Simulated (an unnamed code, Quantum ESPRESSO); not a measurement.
# Evanescent states of CaTiO3, cubic perovskite type, lattice constant set to 3.831 Å, part 2 of 4

How good a tunnel barrier is CaTiO3, cubic perovskite type, lattice constant set to 3.831 Å?

Quantum ESPRESSO 7.5; plane-wave DFT, LDA, PseudoDojo norm-conserving pseudopotentials; cross-check by the unnamed code with PAW datasets.

So far. Step 2 (Ground state): The run needed 13 iterations to bring the estimated error under 1e-09 Ry.

**3. Complex bands with pwcond.x**

Level of this step: complex band structure by pwcond; plane-wave DFT, LDA, PseudoDojo norm-conserving pseudopotentials (Quantum ESPRESSO).

ikind = 0 solves one period of the crystal for all kz, real and complex, at each energy and k across. ewind and epsproj trim the two-dimensional plane-wave basis; nz1 sets the subslabs.

Contents of cbs.in:

```
&inputcond
  outdir = './out'
  prefixl = 'scf'
  band_file = 'cbs'
  ikind = 0
  ewind = 4.0
  epsproj = 1e-05
  nz1 = 7
  energy0 = 4.93
  denergy = -0.17
/
4
  0.00000000 0.00000000 1.00000000
  0.50000000 0.00000000 1.00000000
  0.50000000 0.50000000 1.00000000
  0.25000000 0.00000000 1.00000000
42
```

Run with:

```
$ OMP_NUM_THREADS=1 mpirun -n 2 pwcond.x -in cbs.in > cbs.out
```

Output:

```text
[banner, memory and clock lines left out]
Program PWCOND v.7.5 starts

          URL

     ./out/scf.save/

     IMPORTANT: XC functional enforced from input :
     Exchange-correlation= PW
                           (   1   4   0   0   0   0   0)
     Any further DFT definition will be discarded
     Please, verify this is what you really want

     Check: negative core charge=   -0.000002
     Reading collected, re-writing distributed wavefunctions

===== INPUT FILE containing the left lead =====

     GEOMETRY:

     lattice parameter (alat)  =       7.2395  a.u.
     the volume                =     379.4312 (a.u.)^3
     the cross section         =      52.4110 (a.u.)^2
     l of the unit cell        =       1.0000 (alat)
     number of atoms/cell      =            5
     number of atomic types    =            3

     crystal axes: (cart. coord. in units of alat)
               a(1) = (  1.0000  0.0000  0.0000 )
               a(2) = (  0.0000  1.0000  0.0000 )
               a(3) = (  0.0000  0.0000  1.0000 )

   Cartesian axes

     site n.     atom                  positions (alat units)
          1        Ca     tau(  1)=(  0.0000  0.0000  1.0000  )
          2        O      tau(  2)=(  0.5000  0.5000  1.0000  )
          3        Ti     tau(  3)=(  0.5000  0.5000  0.5000  )
          4        O      tau(  4)=(  0.5000  0.0000  0.5000  )
          5        O      tau(  5)=(  0.0000  0.5000  0.5000  )

     nr1s                      =           45
     nr2s                      =           45
     nr3s                      =           45
     nr1sx                     =           45
     nr2sx                     =           45
     nr3sx                     =           45
     nr1                       =           45
     nr2                       =           45
     nr3                       =           45
     nr1x                      =           45
     nr2x                      =           45
     nr3x                      =           45

 _______________________________
  Radii of nonlocal spheres:

     type       ibeta     ang. mom.          radius (alat units)
       Ca         1         0                    0.1892
       Ca         2         0                    0.2003
       Ca         3         1                    0.1934
       Ca         4         1                    0.2017
       Ca         5         2                    0.2542
       Ca         6         2                    0.2569
       O          1         0                    0.1851
       O          2         0                    0.1865
       O          3         1                    0.1989
       O          4         1                    0.2003
       O          5         2                    0.1879
       Ti         1         0                    0.1837
       Ti         2         0                    0.1865
       Ti         3         1                    0.1782
       Ti         4         1                    0.1823
       Ti         5         2                    0.2279
       Ti         6         2                    0.2307
----- General information -----

----- Complex band structure calculation -----

     nrx                       =           45
     nry                       =           45
     nz1                       =            7

     energy0               =         4.9E+00
     denergy               =        -1.7E-01
     nenergy               =         42
     ecut2d                =         7.6E+01
     ewind                 =         4.0E+00
     epsproj               =         1.0E-05

     number of k_|| points=    4
                       cryst. coord.
        k(    1) = (   0.0000000   0.0000000), wk =   0.2500000
        k(    2) = (   0.5000000   0.0000000), wk =   0.2500000
        k(    3) = (   0.5000000   0.5000000), wk =   0.2500000
        k(    4) = (   0.2500000   0.0000000), wk =   0.2500000
----- Information about left lead -----

     nocros                   =           31
     noins                    =           44
     norb                     =          106
     norbf                    =          106
     nrz                      =           45

      iorb      type   ibeta   ang. mom.   m       position (alat)
        1        1       1        0        1   taunew(   1)=(  0.0000  0.0000  0.0000)
        2        1       2        0        1   taunew(   2)=(  0.0000  0.0000  0.0000)
        3        1       3        1        1   taunew(   3)=(  0.0000  0.0000  0.0000)
        4        1       3        1        2   taunew(   4)=(  0.0000  0.0000  0.0000)
        5        1       3        1        3   taunew(   5)=(  0.0000  0.0000  0.0000)
        6        1       4        1        1   taunew(   6)=(  0.0000  0.0000  0.0000)
        7        1       4        1        2   taunew(   7)=(  0.0000  0.0000  0.0000)
        8        1       4        1        3   taunew(   8)=(  0.0000  0.0000  0.0000)
        9        1       5        2        1   taunew(   9)=(  0.0000  0.0000  0.0000)
       10        1       5        2        2   taunew(  10)=(  0.0000  0.0000  0.0000)
       11        1       5        2        3   taunew(  11)=(  0.0000  0.0000  0.0000)
       12        1       5        2        4   taunew(  12)=(  0.0000  0.0000  0.0000)
       13        1       5        2        5   taunew(  13)=(  0.0000  0.0000  0.0000)
       14        1       6        2        1   taunew(  14)=(  0.0000  0.0000  0.0000)
       15        1       6        2        2   taunew(  15)=(  0.0000  0.0000  0.0000)
       16        1       6        2        3   taunew(  16)=(  0.0000  0.0000  0.0000)
       17        1       6        2        4   taunew(  17)=(  0.0000  0.0000  0.0000)
       18        1       6        2        5   taunew(  18)=(  0.0000  0.0000  0.0000)
       19        2       1        0        1   taunew(  19)=(  0.5000  0.5000  0.0000)
       20        2       2        0        1   taunew(  20)=(  0.5000  0.5000  0.0000)
       21        2       3        1        1   taunew(  21)=(  0.5000  0.5000  0.0000)
       22        2       3        1        2   taunew(  22)=(  0.5000  0.5000  0.0000)
       23        2       3        1        3   taunew(  23)=(  0.5000  0.5000  0.0000)
       24        2       4        1        1   taunew(  24)=(  0.5000  0.5000  0.0000)
       25        2       4        1        2   taunew(  25)=(  0.5000  0.5000  0.0000)
       26        2       4        1        3   taunew(  26)=(  0.5000  0.5000  0.0000)
       27        2       5        2        1   taunew(  27)=(  0.5000  0.5000  0.0000)
       28        2       5        2        2   taunew(  28)=(  0.5000  0.5000  0.0000)
       29        2       5        2        3   taunew(  29)=(  0.5000  0.5000  0.0000)
[...]
36        3       3        1        3   taunew(  36)=(  0.5000  0.5000  0.5000)
       37        3       4        1        1   taunew(  37)=(  0.5000  0.5000  0.5000)
       38        3       4        1        2   taunew(  38)=(  0.5000  0.5000  0.5000)
       39        3       4        1        3   taunew(  39)=(  0.5000  0.5000  0.5000)
       40        3       5        2        1   taunew(  40)=(  0.5000  0.5000  0.5000)
       41        3       5        2        2   taunew(  41)=(  0.5000  0.5000  0.5000)
       42        3       5        2        3   taunew(  42)=(  0.5000  0.5000  0.5000)
       43        3       5        2        4   taunew(  43)=(  0.5000  0.5000  0.5000)
       44        3       5        2        5   taunew(  44)=(  0.5000  0.5000  0.5000)
       45        3       6        2        1   taunew(  45)=(  0.5000  0.5000  0.5000)
       46        3       6        2        2   taunew(  46)=(  0.5000  0.5000  0.5000)
       47        3       6        2        3   taunew(  47)=(  0.5000  0.5000  0.5000)
       48        3       6        2        4   taunew(  48)=(  0.5000  0.5000  0.5000)
       49        3       6        2        5   taunew(  49)=(  0.5000  0.5000  0.5000)
       50        2       1        0        1   taunew(  50)=(  0.5000  0.0000  0.5000)
       51        2       2        0        1   taunew(  51)=(  0.5000  0.0000  0.5000)
       52        2       3        1        1   taunew(  52)=(  0.5000  0.0000  0.5000)
       53        2       3        1        2   taunew(  53)=(  0.5000  0.0000  0.5000)
       54        2       3        1        3   taunew(  54)=(  0.5000  0.0000  0.5000)
       55        2       4        1        1   taunew(  55)=(  0.5000  0.0000  0.5000)
       56        2       4        1        2   taunew(  56)=(  0.5000  0.0000  0.5000)
       57        2       4        1        3   taunew(  57)=(  0.5000  0.0000  0.5000)
       58        2       5        2        1   taunew(  58)=(  0.5000  0.0000  0.5000)
       59        2       5        2        2   taunew(  59)=(  0.5000  0.0000  0.5000)
       60        2       5        2        3   taunew(  60)=(  0.5000  0.0000  0.5000)
       61        2       5        2        4   taunew(  61)=(  0.5000  0.0000  0.5000)
       62        2       5        2        5   taunew(  62)=(  0.5000  0.0000  0.5000)
       63        2       1        0        1   taunew(  63)=(  0.0000  0.5000  0.5000)
       64        2       2        0        1   taunew(  64)=(  0.0000  0.5000  0.5000)
       65        2       3        1        1   taunew(  65)=(  0.0000  0.5000  0.5000)
       66        2       3        1        2   taunew(  66)=(  0.0000  0.5000  0.5000)
       67        2       3        1        3   taunew(  67)=(  0.0000  0.5000  0.5000)
       68        2       4        1        1   taunew(  68)=(  0.0000  0.5000  0.5000)
       69        2       4        1        2   taunew(  69)=(  0.0000  0.5000  0.5000)
       70        2       4        1        3   taunew(  70)=(  0.0000  0.5000  0.5000)
       71        2       5        2        1   taunew(  71)=(  0.0000  0.5000  0.5000)
       72        2       5        2        2   taunew(  72)=(  0.0000  0.5000  0.5000)
       73        2       5        2        3   taunew(  73)=(  0.0000  0.5000  0.5000)
       74        2       5        2        4   taunew(  74)=(  0.0000  0.5000  0.5000)
       75        2       5        2        5   taunew(  75)=(  0.0000  0.5000  0.5000)
       76        1       1        0        1   taunew(  76)=(  0.0000  0.0000  1.0000)
       77        1       2        0        1   taunew(  77)=(  0.0000  0.0000  1.0000)
       78        1       3        1        1   taunew(  78)=(  0.0000  0.0000  1.0000)
       79        1       3        1        2   taunew(  79)=(  0.0000  0.0000  1.0000)
       80        1       3        1        3   taunew(  80)=(  0.0000  0.0000  1.0000)
       81        1       4        1        1   taunew(  81)=(  0.0000  0.0000  1.0000)
       82        1       4        1        2   taunew(  82)=(  0.0000  0.0000  1.0000)
       83        1       4        1        3   taunew(  83)=(  0.0000  0.0000  1.0000)
       84        1       5        2        1   taunew(  84)=(  0.0000  0.0000  1.0000)
       85        1       5        2        2   taunew(  85)=(  0.0000  0.0000  1.0000)
       86        1       5        2        3   taunew(  86)=(  0.0000  0.0000  1.0000)
       87        1       5        2        4   taunew(  87)=(  0.0000  0.0000  1.0000)
       88        1       5        2        5   taunew(  88)=(  0.0000  0.0000  1.0000)
       89        1       6        2        1   taunew(  89)=(  0.0000  0.0000  1.0000)
       90        1       6        2        2   taunew(  90)=(  0.0000  0.0000  1.0000)
       91        1       6        2        3   taunew(  91)=(  0.0000  0.0000  1.0000)
       92        1       6        2        4   taunew(  92)=(  0.0000  0.0000  1.0000)
       93        1       6        2        5   taunew(  93)=(  0.0000  0.0000  1.0000)
       94        2       1        0        1   taunew(  94)=(  0.5000  0.5000  1.0000)
       95        2       2        0        1   taunew(  95)=(  0.5000  0.5000  1.0000)
       96        2       3        1        1   taunew(  96)=(  0.5000  0.5000  1.0000)
       97        2       3        1        2   taunew(  97)=(  0.5000  0.5000  1.0000)
       98        2       3        1        3   taunew(  98)=(  0.5000  0.5000  1.0000)
       99        2       4        1        1   taunew(  99)=(  0.5000  0.5000  1.0000)
      100        2       4        1        2   taunew( 100)=(  0.5000  0.5000  1.0000)
      101        2       4        1        3   taunew( 101)=(  0.5000  0.5000  1.0000)
      102        2       5        2        1   taunew( 102)=(  0.5000  0.5000  1.0000)
      103        2       5        2        2   taunew( 103)=(  0.5000  0.5000  1.0000)
      104        2       5        2        3   taunew( 104)=(  0.5000  0.5000  1.0000)
      105        2       5        2        4   taunew( 105)=(  0.5000  0.5000  1.0000)
      106        2       5        2        5   taunew( 106)=(  0.5000  0.5000  1.0000)
 ngper, shell number =          317          44
 ngper, n2d =          317         114
---  E-Ef =    4.9300000  k =    0.0000000   0.0000000
---  ie =          1  ik =          1
 Nchannels of the left tip =            2
 Right moving states:
   k1(2pi/a)   k2(2pi/a)   E-Ef (eV)
   0.0598692  -0.0000000   4.9300000
   0.1750477  -0.0000000   4.9300000
 Left moving states:
   k1(2pi/a)   k2(2pi/a)   E-Ef (eV)
  -0.0598692  -0.0000000   4.9300000
  -0.1750477  -0.0000000   4.9300000

---  E-Ef =    4.7600000  k =    0.0000000   0.0000000
---  ie =          2  ik =          1
 Nchannels of the left tip =            2
 Right moving states:
   k1(2pi/a)   k2(2pi/a)   E-Ef (eV)
   0.1275233  -0.0000000   4.7600000
   0.1766038  -0.0000000   4.7600000
 Left moving states:
   k1(2pi/a)   k2(2pi/a)   E-Ef (eV)
  -0.1275233  -0.0000000   4.7600000
  -0.1766038  -0.0000000   4.7600000
[... further energies and points left out ...]
---  E-Ef =   -1.8700000  k =    0.2500000   0.0000000
---  ie =         41  ik =          4
 Nchannels of the left tip =            2
 Right moving states:
   k1(2pi/a)   k2(2pi/a)   E-Ef (eV)
  -0.0664215   0.0000000  -1.8700000
  -0.2639187   0.0000000  -1.8700000
 Left moving states:
   k1(2pi/a)   k2(2pi/a)   E-Ef (eV)
   0.0664215   0.0000000  -1.8700000
   0.2639187  -0.0000000  -1.8700000

---  E-Ef =   -2.0400000  k =    0.2500000   0.0000000
---  ie =         42  ik =          4
 Nchannels of the left tip =            3
 Right moving states:
   k1(2pi/a)   k2(2pi/a)   E-Ef (eV)
  -0.0237237   0.0000000  -2.0400000
  -0.1665311   0.0000000  -2.0400000
  -0.3229493   0.0000000  -2.0400000
 Left moving states:
   k1(2pi/a)   k2(2pi/a)   E-Ef (eV)
   0.0237237   0.0000000  -2.0400000
   0.1665311   0.0000000  -2.0400000
   0.3229493  -0.0000000  -2.0400000

Note: The following floating-point exceptions are signalling: IEEE_UNDERFLOW_FLAG IEEE_DENORMAL
Note: The following floating-point exceptions are signalling: IEEE_UNDERFLOW_FLAG IEEE_DENORMAL
```

Numbers from this step:

* peak of the smallest κ at the zone centre: 0.247 Å⁻¹
* energy of the peak at the zone centre: 0.85 eV
* peak of the smallest κ at (1/2, 0): 0.283 Å⁻¹
* peak of the smallest κ at (1/2, 1/2): 0.35 Å⁻¹
* peak of the smallest κ at (1/4, 0): 0.269 Å⁻¹

K across = (0, 0) in the cell's reciprocal vectors; values within 0.0025 1/Å of each other count once, columns are sorted by size at each energy, a dash where no further value was kept. Table of Im kz of the slowest decaying states by energy, zero at the highest filled level of the SCF mesh:

```
energy (eV)  decay 1 (Å⁻¹)  decay 2 (Å⁻¹)  decay 3 (Å⁻¹)
      -2.04          0.426           1.03           1.24
      -1.87          0.449           1.02           1.23
      -1.53          0.484          0.998           1.20
      -1.36          0.499          0.986           1.18
      -1.02           0.14          0.225          0.522
      -0.85          0.206          0.288          0.531
      -0.68          0.257          0.333          0.511
      -0.34          0.079          0.394          0.404
      -0.17          0.129          0.156          0.415
       0.00          0.162           0.22          0.432
       0.17          0.187          0.243          0.447
       0.34          0.207          0.253          0.458
       0.68          0.236          0.254          0.474
       0.85          0.247          0.479           0.56
       1.02          0.236          0.257          0.483
       1.36          0.199          0.271          0.485
       1.53          0.169          0.276          0.484
       1.87          0.036          0.283          0.478
       2.04          0.277          0.285          0.473
       2.21          0.285          0.467          0.523
       2.55          0.283          0.395          0.451
       2.72          0.281           0.44          0.494
       3.06          0.272          0.414          0.472
       3.23          0.266          0.398          0.458
       3.57          0.248          0.357          0.427
       3.74          0.237          0.331          0.407
       3.91          0.222          0.301          0.377
       4.25          0.162          0.176          0.213
       4.42          0.125          0.135           0.22
       4.76          0.132          0.253          0.299
       4.93          0.061          0.209          0.329
```

K across = (0, 0) in the cell's reciprocal vectors. The Re kz of states that move upwards by energy, zero at the highest filled level of the SCF mesh:

```
energy (eV)  channel 1 (Å⁻¹)  channel 2 (Å⁻¹)  channel 3 (Å⁻¹)  channel 4 (Å⁻¹)
      -2.04           -0.675           -0.454           -0.454           -0.440
      -1.70           -0.408           -0.363           -0.325           -0.325
      -1.53           -0.327           -0.304           -0.258           -0.258
      -1.19           -0.256          -0.0732          -0.0732                -
      -0.85           -0.180                -                -                -
      -0.68           -0.135                -                -                -
      -0.34           -0.231           -0.231                -                -
      -0.17                -                -                -                -
       0.00                -                -                -                -
       0.17                -                -                -                -
       0.51                -                -                -                -
       0.68                -                -                -                -
       1.02                -                -                -                -
       1.36                -                -                -                -
       1.53                -                -                -                -
       1.87                -                -                -                -
       2.21            0.184            0.184            0.380                -
       2.38            0.233            0.233                -                -
       2.72            0.322            0.322                -                -
       3.06            0.406            0.406                -                -
       3.23            0.449            0.449                -                -
       3.57            0.544            0.544                -                -
       3.74            0.600            0.600                -                -
       4.08                -                -                -                -
       4.42                -                -                -                -
       4.59           0.0989            0.124                -                -
       4.93           0.0982            0.287                -                -
```

[end of part 2 of 4]

[Logs are printed without paths, hosts, clocks, repeated set-up lines and the standing remarks that a program may print on its own settings, such as how far it seeks lower states.]

[Hosts, paths, dates, database ids (printed as entryN), source tags and the programs' standing remarks are cut or masked in the printed files.]

[Maps of the electrostatic potential energy from the unnamed code leave out the sawtooth potential of an applied field or a dipole correction, so their vacuum need not be flat; planar profiles and work functions include it.]
